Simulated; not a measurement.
# Scatterers in a linear Ca-Pd chain

Which defect blocks the current most, and in which spin?

Calculated with an electronic-structure code; DFT PBE, plane waves, PAW; relaxation of a chain's period, in the first sound run; inputs show where later runs differ.

### 1. Starting point

The cell holds 2 atoms: 1 Ca and 1 Pd. Its edges and angles: a = 7.500 Å, b = 7.500 Å, c = 6.111 Å, α = 90.0°, β = 90.0°, γ = 90.0°. Vacuum lies along a and b. The structure's axis is c.

### 2. Relaxation of atoms and period

Band widths follow the bond lengths, so the chain is relaxed first. The atoms and the third cell vector are free; the box across stays fixed as vacuum. Moments are seeded so that a magnetic state can form if it lies lower. A Fermi-Dirac smearing is set since the result may be a metal. The pressure printed is a third of the stress's trace over the whole box, vacuum included; only the stress along the axis is relaxed.

File input.yaml:

```yaml
crystal:
  lattice:
    - [7.5, 0.0, 0.0]
    - [0.0, 7.5, 0.0]
    - [0.0, 0.0, 6.111]
  atoms:
    - { symbol: Ca, position: [0.5, 0.5, 0.0], spin: 0.5 }
    - { symbol: Pd, position: [0.5, 0.5, 0.5], spin: 0.6 }
magnetization:
  spin_polarized: true
kpoints:
  mp_grid: { grid: [1, 1, 14] }
scf:
  occupations: { method: fermi_dirac, width: 0.05 }
hamiltonian:
  xc: pbe
relax:
  cell: { fix: [a, b, alpha, beta, gamma] }
  max_steps: 60
```

Launch:

```
dft run input.yaml --threads 4 --pin off --max-ram 8192MiB --backend cpu --events-out ev --progress --plain --runs-dir out
```

Numbers of over 12 decimals in the logs are rounded to 6 here.

The program printed:

```text
Engine: dft, aarch64-unknown-linux-gnu
Pseudopotentials: kind: paw
Pseudopotential: Ca, paw, valence charge 10, recommended cutoff 420 eV (normal), Ca.paw
Pseudopotential: Pd, paw, valence charge 18, recommended cutoff 420 eV (normal), Pd.paw
Functional definition: PBE
  parameter kappa = 0.804
  parameter beta = 0.066725
  exchange = pbe_x(kappa = kappa, mu = beta*pi^2/3)
  correlation = pbe_c(beta = beta)
Crystal: 2 atoms, lattice volume = 343.744 Å³
Basis set: ecut = 420 eV, 6701 PW (Γ), exchange–correlation on 108×108×90 points (8 copies of the dense FFT grid, shifted against one another)
Bands: 19, of which v1, the nominal top of the filled ones, is band 14 counted from 1 (13 counted from 0)
Symmetry: 16 space group operations
Space group: P4/mmm (ITA 123), of the structure as read, at distance tolerance 7.0e-5 Å
Magnetic group: BNS 123.339 (UNI 999), of the structure as read, at distance tolerance 7.0e-5 Å
k-points: 8 of 14
Non-local potential: Ca, projectors of the file, l = 0: 3, l = 1: 2, l = 2: 2
Non-local potential: Pd, projectors of the file, l = 0: 2, l = 1: 2, l = 2: 2, l = 3: 1
PAW form: soft (Blöchl's): semilocal exchange-correlation on the pseudo side does not see the compensation charge
PAW one-centre angular grid: Ca, 110 points (default); XC on 64 Gauss nodes
PAW one-centre angular grid: Pd, 590 points (default); XC on 64 Gauss nodes
Initial density: superposition of atomic densities (neutral atoms: chi_scale 0, normalization atom)
Starting moments: Σ|m| = 1.1 μB on 2 of 2 sites
Initial wavefunctions: pseudopotential atomic-orbital guess
Functional: x = pbe(κ = 0.804, μ = 0.219515), c = pbe(β = 0.066725)
SCF iter   1: F=—  HF=-8787.501968 eV  |F-HF|=—  |Δ(HF+E_count)|=         —  Δρ=1.67e-2 (↑1.67e-2 ↓9.09e-3)  dr2=1.51e0  dr2_m=2.80e-1  M=0.147 μB ∫|m|=0.168 μB  β_m=0.30  ethr=3.10e-3  ⟨swp⟩=7.3  Hψ=1837  notcnv=0
preconditioner: auto → LDOS  [metal: Δε(μ)=0.050 eV  Ē_g=2.488 eV  σ=0.050 eV  W_gap=0.24  n_scr=30 (ndim 8)  ℏωp=6.9 eV  f_vac=0.607  D(μ)=2.61/eV (n_scr^D=6)]
spin=Collinear: LDOS preconditioning applied to the charge; magnetization (m = ρ↑ − ρ↓) channel mixes plain (no charge-response kernel on spin).
SCF iter   2: F=—  HF=-8787.339886 eV  |F-HF|=—  |Δ(HF+E_count)|=   1.62e-1  Δρ=1.07e-2 (↑1.07e-2 ↓6.80e-3)  dr2=5.01e-1  dr2_m=1.76e-1  M=0.071 μB ∫|m|=0.084 μB  β_m=0.30  ethr=3.10e-3  ⟨swp⟩=2.4  Hψ=521  notcnv=0  defer=1
SCF iter   3: F=—  HF=-8787.295262 eV  |F-HF|=—  |Δ(HF+E_count)|=   4.46e-2  Δρ=6.18e-3 (↑5.51e-3 ↓6.18e-3)  dr2=1.03e-1  dr2_m=9.45e-2  M=0.047 μB ∫|m|=0.057 μB  β_m=0.30  ethr=1.79e-3  ⟨swp⟩=2.0  Hψ=459  notcnv=0  defer=5
SCF iter   4: F=—  HF=-8787.325819 eV  |F-HF|=—  |Δ(HF+E_count)|=   3.06e-2  Δρ=4.23e-3 (↑3.83e-3 ↓4.23e-3)  dr2=8.72e-3  dr2_m=4.97e-2  M=0.036 μB ∫|m|=0.045 μB  β_m=0.30  ethr=3.67e-4  ⟨swp⟩=2.6  Hψ=431  notcnv=0  defer=5
SCF iter   5: F=—  HF=-8787.341455 eV  |F-HF|=—  |Δ(HF+E_count)|=   1.56e-2  Δρ=2.98e-3 (↑2.89e-3 ↓2.98e-3)  dr2=1.57e-3  dr2_m=2.65e-2  M=0.027 μB ∫|m|=0.034 μB  β_m=0.30  ethr=3.11e-5  ⟨swp⟩=2.0  Hψ=486  notcnv=0  defer=5
SCF iter   6: F=—  HF=-8787.348482 eV  |F-HF|=—  |Δ(HF+E_count)|=   7.03e-3  Δρ=2.12e-3 (↑2.12e-3 ↓2.12e-3)  dr2=9.01e-5  dr2_m=1.41e-2  M=0.020 μB ∫|m|=0.026 μB  β_m=0.30  ethr=5.61e-6  ⟨swp⟩=2.5  Hψ=599  notcnv=0  defer=5
SCF iter   7: F=—  HF=-8787.350454 eV  |F-HF|=—  |Δ(HF+E_count)|=   1.97e-3  Δρ=1.56e-3 (↑1.54e-3 ↓1.56e-3)  dr2=4.88e-5  dr2_m=7.59e-3  M=0.015 μB ∫|m|=0.020 μB  β_m=0.30  ethr=3.22e-7  ⟨swp⟩=2.1  Hψ=430  notcnv=0  defer=4
Mixer restart at iter 7: flushing history
spin-set hold released at iteration 7 (site moments contracting): the magnetisation degrees of freedom join the quasi-Newton model from the next iteration; the mixer history was flushed
SCF iter   8: F=—  HF=-8787.351571 eV  |F-HF|=—  |Δ(HF+E_count)|=   1.12e-3  Δρ=1.15e-3 (↑1.13e-3 ↓1.15e-3)  dr2=3.08e-5  dr2_m=4.08e-3  M=0.011 μB ∫|m|=0.016 μB  β_m=0.65  ethr=1.74e-7  ⟨swp⟩=2.0  Hψ=422  notcnv=0  defer=4
SCF iter   9: F=—  HF=-8787.352862 eV  |F-HF|=—  |Δ(HF+E_count)|=   1.29e-3  Δρ=4.88e-5 (↑4.88e-5 ↓4.49e-5)  dr2=5.60e-7  dr2_m=6.77e-6  M=0.000 μB ∫|m|=0.004 μB  β_m=0.82  ethr=1.10e-7  ⟨swp⟩=3.2  Hψ=680  notcnv=0  defer=4
SCF iter  10: F=—  HF=-8787.352866 eV  |F-HF|=—  |Δ(HF+E_count)|=   3.97e-6  Δρ=1.86e-5 (↑1.20e-5 ↓1.86e-5)  dr2=5.87e-7  dr2_m=6.93e-7  M=-0.000 μB ∫|m|=0.002 μB  β_m=0.91  ethr=3.57e-10  ⟨swp⟩=5.0  Hψ=994  notcnv=0
SCF iter  11: F=—  HF=-8787.352867 eV  |F-HF|=—  |Δ(HF+E_count)|=   7.84e-7  Δρ=7.23e-6 (↑7.23e-6 ↓5.35e-6)  dr2=3.64e-7  dr2_m=2.53e-8  M=-0.000 μB ∫|m|=0.001 μB  β_m=0.76  ethr=2.00e-9  ⟨swp⟩=2.0  Hψ=509  notcnv=0  defer=4
SCF iter  12: F=—  HF=-8787.352867 eV  |F-HF|=—  |Δ(HF+E_count)|=   3.20e-8  Δρ=2.16e-6 (↑1.95e-6 ↓2.16e-6)  dr2=1.26e-8  dr2_m=1.16e-8  M=-0.000 μB ∫|m|=0.001 μB  β_m=0.88  ethr=3.57e-10  ⟨swp⟩=2.2  Hψ=1045  notcnv=0
SCF iter  13: F=—  HF=-8787.352867 eV  |F-HF|=—  |Δ(HF+E_count)|=   1.05e-7  Δρ=6.93e-7 (↑6.93e-7 ↓6.52e-7)  dr2=4.77e-10  dr2_m=1.33e-9  M=-0.000 μB ∫|m|=0.000 μB  β_m=0.94  ethr=4.49e-11  ⟨swp⟩=4.0  Hψ=898  notcnv=0
SCF iter  14: F=—  HF=-8787.352867 eV  |F-HF|=—  |Δ(HF+E_count)|=   1.57e-8  Δρ=2.97e-7 (↑2.97e-7 ↓2.41e-7)  dr2=5.77e-10  dr2_m=1.14e-10  M=-0.000 μB ∫|m|=0.000 μB  β_m=0.89  ethr=1.70e-12  ⟨swp⟩=3.6  Hψ=731  notcnv=0
SCF iter  15: F=-8787.352867 eV  HF=-8787.352867 eV  |F-HF|=7.09e-11  |Δ(HF+E_count)|=   1.30e-9  Δρ=8.21e-8 (↑8.21e-8 ↓4.97e-8)  dr2=1.02e-10  dr2_m=2.99e-12  M=-0.000 μB ∫|m|=0.000 μB  ethr=1.70e-12  ⟨swp⟩=3.0  Hψ=656  notcnv=0
WARN: the starting moments were not kept: the SCF closed with an absolute magnetisation of 1.2e-5 μB, where they sum to 1.1 μB in size (2 sites). That is at most 0.1 of that sum. Measured as dr2_m measures the in/out step, that magnetisation stands 6.5e-12 eV from none, at or under the dr2_threshold of 1.0e-7 eV: it is no larger than a step whose dr2_m would equal this threshold. The system may hold no moment; this S [...]
SCF 1 converged in 15 iterations: F = -8787.352867 eV  dr2 = 1.02e-10
  greatest PAW one-centre occupation: 0.999 electrons in one spin orbital (limit 2), on the Pd atom at site 1 (counted from 0), in its partial waves of l = 0
relax step   1: F+E_penalty+E_count = -8787.35286701 eV  Δ(F+E_penalty+E_count) = +0.000e0 eV  max|allowed force component| = 1.578e-29 eV/Å  Δτ_max = 0.0000 Å  P = -1.261 GPa  Ω = 343.744 Å³  fix = [a, b, alpha, beta, gamma]  reactions: a -0.265, b -0.265 GPa  (15 SCF iters, dr2 threshold 1.00e-7 eV, accepted)
[...]
SCF 3 converged in 8 iterations: F = -8787.963108 eV  dr2 = 1.17e-7
relax step   3: F+E_penalty+E_count = -8787.96310821 eV  Δ(F+E_penalty+E_count) = -2.739e-1 eV  max|allowed force component| = 9.466e-30 eV/Å  Δτ_max = 0.0000 Å  P = -0.903 GPa  Ω = 309.894 Å³  energy of the carried Pulay correction = +8.861e-4 eV  fix = [a, b, alpha, beta, gamma]  reactions: a -0.278, b -0.278 GPa  (8 SCF iters, dr2 threshold 2.00e-7 eV, accepted)
[...]
relax step   4: F+E_penalty+E_count = -8788.11363451 eV  Δ(F+E_penalty+E_count) = -1.505e-1 eV  max|allowed force component| = 2.209e-29 eV/Å  Δτ_max = 0.0000 Å  P = -0.381 GPa  Ω = 293.137 Å³  energy of the carried Pulay correction = +1.349e-3 eV  fix = [a, b, alpha, beta, gamma]  reactions: a -0.290, b -0.290 GPa  (9 SCF iters, dr2 threshold 2.00e-7 eV, accepted)
[...]
relax step   5: F+E_penalty+E_count = -8788.12004021 eV  Δ(F+E_penalty+E_count) = -6.406e-3 eV  max|allowed force component| = 4.733e-29 eV/Å  Δτ_max = 0.0000 Å  P = -0.112 GPa  Ω = 287.193 Å³  energy of the carried Pulay correction = +1.517e-3 eV  fix = [a, b, alpha, beta, gamma]  reactions: a -0.295, b -0.295 GPa  (8 SCF iters, dr2 threshold 2.00e-7 eV, accepted)
[...]
relax step   6: F+E_penalty+E_count = -8788.12133306 eV  Δ(F+E_penalty+E_count) = -1.293e-3 eV  max|allowed force component| = 9.782e-29 eV/Å  Δτ_max = 0.0000 Å  P = -0.201 GPa  Ω = 289.037 Å³  energy of the carried Pulay correction = +1.464e-3 eV  fix = [a, b, alpha, beta, gamma]  reactions: a -0.294, b -0.294 GPa  (7 SCF iters, dr2 threshold 1.61e-7 eV, accepted)
Basis set: ecut = 420 eV, 5689 PW (Γ), exchange–correlation on 108×108×72 points (8 copies of the dense FFT grid, shifted against one another)
Initial wavefunctions: pseudopotential atomic-orbital guess (no wavefunctions were taken with the density)
iter 1 solved again at ethr=5.37e-7 eV; its pass at ethr=3.10e-3 eV (dr2=1.50e-4 eV) is discarded
SCF iter   1: F=—  HF=-8788.119858 eV  |F-HF|=—  |Δ(HF+E_count)|=         —  Δρ=7.24e-5 (↑7.24e-5 ↓7.24e-5)  dr2=9.25e-6  dr2_m=3.83e-12  M=-0.000 μB ∫|m|=0.000 μB  β_m=0.30  ethr=5.37e-7  ⟨swp⟩=3.2  Hψ=2644  notcnv=0
preconditioner: auto → Resta (q_TF=auto, 1.849 Å⁻¹)  ε∞=5.1  [insulator: Δε(μ)=0.775 eV  Ē_g=3.759 eV  σ=0.050 eV  W_gap=1.00  n_scr=30 (ndim 8)  ℏωp=7.6 eV  f_vac=0.656  D(μ)=0.00/eV (n_scr^D=0)  ε∞_Penn≈5.1  vacuum switching on, ρ_ref=1.0e-3 e/Å³]
spin=Collinear: Resta preconditioning applied to the charge; magnetization (m = ρ↑ − ρ↓) channel mixes plain (no charge-response kernel on spin).
SCF iter   2: F=—  HF=-8788.119869 eV  |F-HF|=—  |Δ(HF+E_count)|=   1.10e-5  Δρ=4.92e-5 (↑4.92e-5 ↓4.92e-5)  dr2=4.36e-6  dr2_m=2.05e-12  M=-0.000 μB ∫|m|=0.000 μB  β_m=0.56  ethr=3.30e-8  ⟨swp⟩=2.8  Hψ=494  notcnv=0
SCF iter   3: F=—  HF=-8788.119874 eV  |F-HF|=—  |Δ(HF+E_count)|=   4.87e-6  Δρ=1.55e-5 (↑1.55e-5 ↓1.55e-5)  dr2=2.97e-6  dr2_m=1.10e-13  M=0.000 μB ∫|m|=0.000 μB  β_m=0.46  ethr=1.56e-8  ⟨swp⟩=2.0  Hψ=400  notcnv=0
SCF iter   4: F=—  HF=-8788.119732 eV  |F-HF|=—  |Δ(HF+E_count)|=   1.43e-4  Δρ=3.74e-6 (↑3.74e-6 ↓3.74e-6)  dr2=5.18e-8  dr2_m=3.31e-14  M=-0.000 μB ∫|m|=0.000 μB  β_m=0.69  ethr=1.06e-8  ⟨swp⟩=2.0  Hψ=384  notcnv=0
SCF iter   5: F=—  HF=-8788.119732 eV  |F-HF|=—  |Δ(HF+E_count)|=   1.09e-7  Δρ=4.51e-7 (↑4.50e-7 ↓4.51e-7)  dr2=2.11e-9  dr2_m=1.16e-14  M=0.000 μB ∫|m|=0.000 μB  β_m=0.83  ethr=1.85e-10  ⟨swp⟩=2.0  Hψ=512  notcnv=0
SCF iter   6: F=—  HF=-8788.119732 eV  |F-HF|=—  |Δ(HF+E_count)|=   2.34e-9  Δρ=7.25e-8 (↑7.22e-8 ↓7.25e-8)  dr2=2.06e-10  dr2_m=2.40e-15  M=0.000 μB ∫|m|=0.000 μB  β_m=0.90  ethr=7.55e-12  ⟨swp⟩=2.0  Hψ=442  notcnv=0
SCF iter   7: F=—  HF=-8788.119732 eV  |F-HF|=—  |Δ(HF+E_count)|=   4.20e-8  Δρ=3.75e-8 (↑3.75e-8 ↓3.75e-8)  dr2=4.02e-11  dr2_m=6.26e-18  M=-0.000 μB ∫|m|=0.000 μB  β_m=0.95  ethr=1.00e-12  ⟨swp⟩=2.0  Hψ=466  notcnv=0
SCF iter   8: F=-8788.119732 eV  HF=-8788.119732 eV  |F-HF|=5.46e-12  |Δ(HF+E_count)|=  8.00e-11  Δρ=1.34e-8 (↑1.34e-8 ↓1.34e-8)  dr2=2.09e-12  dr2_m=6.39e-17  M=-0.000 μB ∫|m|=0.000 μB  ethr=1.00e-12  ⟨swp⟩=5.6  Hψ=1140  notcnv=0
the starting moments were not kept: the SCF closed with an absolute magnetisation of 7.7e-10 μB, where they sum to 1.1 μB in size (2 sites). That is at most 0.1 of that sum. Measured as dr2_m measures the in/out step, that magnetisation stands 1.0e-19 eV from none, at or under the dr2_threshold of 2.0e-11 eV: it is no larger than a step whose dr2_m would equal this threshold.
SCF 7 converged in 8 iterations: F = -8788.119732 eV  dr2 = 2.09e-12
relax step   7: F+E_penalty+E_count = -8788.11973158 eV  Δ(F+E_penalty+E_count) = +1.601e-3 eV  max|allowed force component| = 9.466e-30 eV/Å  Δτ_max = 0.0000 Å  P = -0.201 GPa  Ω = 289.037 Å³  fix = [a, b, alpha, beta, gamma]  reactions: a -0.293, b -0.293 GPa  stress off target by 1.76e-2 GPa on what of the cell is left free  SCF on the basis re-selected at this cell (its energy is not comparable with the rows above)  (8 SCF iters)
basis re-selected at this cell: Δ(F+E_penalty+E_count) = +1.601e-3 eV, ΔP = +0.000 GPa vs the last step (what re-selecting the basis moved, of the pressure what is left beyond the Pulay correction that the steps carried, after the strain that the cell walked since its last selection, with what the two solves' SCF thresholds leave and, on support functions, any second-order correction that the steps lacked; it is no measure of the basis error at this ecutwfc). The dense FFT grid was sized anew with the basis: this SCF ran on 54×54×36 points, the steps before it on 54×54×45, so part of this shift can come from that change (see relax.cell in the input reference). [rest of the remark cut]
SCF converged after 8 iterations
Magnetization: -0.0000 μB (14.0000 up, 14.0000 down)
Absolute magnetization: 0.0000 μB (∫|ρ↑−ρ↓|, with the PAW one-centre terms)
Spin contamination: 0.0000 ħ² per cell (⟨S²⟩ above its minimum at these occupations)
Per-site moments (μB) at R_I (Å): [(8.319454872656279e-11, 1.059802), (-9.317523783844865e-11, 1.059802)]
Free energy (F): -8788.119732 eV
Harris-Foulkes:  -8788.119732 eV  (|F-HF|=5.46e-12)
Internal energy: -8788.119675 eV  (E = F + TS)
E sigma→0 (E₀):  -8788.119704 eV
Entropy (-TS):   -0.000056 eV (-0.028 meV/atom)
Fermi energy:    -1.051450 eV
--- Per-component energies (eV) ---
  E_band       = -737.145022
  E_kinetic    = 796.039150
  E_local      = -7056.760548  (includes V_loc(G=0)·N_el)
  E_nonlocal   = 282.054610
  E_hartree    = 3009.965302
  E_xc         = -303.789704
  E_vxc        = -379.585408  (∫ρ·V_xc dr)
  E_paw        = -4611.070354  (= ΣΔE_a)
  E_vpaw       = -398.823728  (= ΣTr[D̂ρ^β])
  E_aug_tail   = 0.000197  (compensation charges beyond the density's cutoff)
  E_ewald      = -904.558329
  E_smearing   = -0.000056  (= −TS)
  E_closure    = -0.000000  (closes the sum)
  Σ components = -8788.119732   (vs F -8788.119732, Δ=0.00e0)
--- Forces (eV/Å), atoms counted from 1 ---
  atom   1  Ca     0.00000000    -0.00000000     0.00000000
  atom   2  Pd     0.00000000    -0.00000000     0.00000000
  max |Σ_I F_I| component: 6.94e-29 eV/Å
--- Stress (GPa, compression-positive) ---
       -0.292714       0.000000       0.000000
        0.000000      -0.292714       0.000000
        0.000000       0.000000      -0.017588
  P = ⅓ Tr σ = -0.2010 GPa (-2.010 kbar)
--- Relaxed structure (6 steps of the walk, 6 accepted, 1 SCFs on fresh bases) ---
  F+E_penalty+E_count = -8788.11973158 eV   max|allowed force component| = 9.466e-30 eV/Å   (the final SCF, on the basis selected at the relaxed cell)
  cell:  # Å, volume = 289.0369 Å³
    - [7.5, 0.0, 0.0]
    - [0.0, 7.5, 0.0]
    - [0.0, 0.0, 5.138433]
  atoms:
    - { symbol: Ca, position: [0.5, 0.5, 0.0] }
    - { symbol: Pd, position: [0.5, 0.5, 0.5] }
```

Wall time 14 s (4 threads of Arm Neoverse V1, shared host); peak memory 0.61 GiB; 52 s of CPU time.

Relaxation path:

| step | energy less that of the first step (eV) | largest force component (eV/Å) | pressure (GPa) | volume (Å³) |
| --- | --- | --- | --- | --- |
| 1 | 0.0000 | 0.0000 | -1.26 | 343.74 |
| 2 | -0.3363 | 0.0000 | -1.17 | 326.65 |
| 3 | -0.6102 | 0.0000 | -0.90 | 309.89 |
| 4 | -0.7608 | 0.0000 | -0.38 | 293.14 |
| 5 | -0.7672 | 0.0000 | -0.11 | 287.19 |
| 6 | -0.7685 | 0.0000 | -0.20 | 289.04 |
| 7* | -0.7669 | 0.0000 | -0.20 | 289.04 |

Relaxation steps marked * repeat the geometry before them on a plane-wave basis chosen anew for their cell, so energy and pressure can jump there.

Forces are held to the 16 operations that the run works with; a distortion that breaks them can't arise in this run.

| cell as run | before | after | change |
| --- | --- | --- | --- |
| c (Å) | 6.111 | 5.138 | -15.9 % |

Final coordinates:

```xyz
2
Lattice="7.5000 0.0000 0.0000 0.0000 7.5000 0.0000 0.0000 0.0000 5.1384" Properties=species:S:1:pos:R:3
Ca    3.7500    3.7500    0.0000
Pd    3.7500    3.7500    2.5692
```

Numbers from this step:

```
cell length along the wire : 5.138 Å
```

The cell's length comes to 5.138 Å with no moment. That is -16 % against the start, more than a small adjustment.

(Continued in part 2 of 5.)

[Logs are printed without paths, hosts, clocks, repeated set-up lines and the standing remarks that a program may print on its own settings, such as how far it seeks lower states.]

[Hosts, paths, dates, database ids (printed as entryN), source tags and the programs' standing remarks are cut or masked in the printed files.]
